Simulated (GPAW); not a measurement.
# Calculated records

**Mg/Pt(111): simulated STM images**

The cell holds 5 atoms: 4 Pt and 1 Mg. Its edges and angles: a = 2.772 Å, b = 2.772 Å, c = 25.218 Å, α = 90.0°, β = 90.0°, γ = 60.0°. Vacuum lies along c.

- method: GPAW, PAW setups; slab in vacuum (and 1 further level or step)
- program: GPAW 26.7.0
- settings of one run: mode pw, cutoff 400 eV, PBE, k mesh (13, 13), fermi-dirac smearing, smearing width 0.1 eV, nbands 200, dipole on, probe 5.8 Å, height 4 Å, STM (-0.5, 0.5) V
- cost: 3 runs, 43 min in all on 1 thread of Arm Neoverse V1, shared host (the runs of this entry)
- notes: The images are of Tersoff-Hamann type: an s-wave tip, no tip-sample forces, heights closer than in a microscope. The in-plane lattice was kept as typed, which isn’t the functional’s own and leaves some strain; spin-orbit coupling and temperature are left out.
- work function, upper and lower face: 4.166 and 5.658 eV
- dipole along the normal: 0.0550 e Å
- corrugation at -0.5 V: 0.00922 Å as printed, 0.0028 Å or less without short-wave noise
- corrugation at 0.5 V: 0.00910 Å

At -0.5 V GPAW's map carries short-wave noise, which can't be real at this height: without waves under 1.5 Å it spans 0.0028 Å against 0.0092 Å printed. The reading below uses the filtered value, which may still be too high. In GPAW's constant-current maps the tip height varies by under 0.05 Å at every bias shown (0.0091 Å at most), which is near the numerical ripple of the maps: an s-wave tip would see an almost flat surface. Negative sample bias images filled states, positive bias empty ones.

[Hosts, paths, dates, database ids (printed as entryN), source tags and the programs' standing remarks are cut or masked in the printed files.]
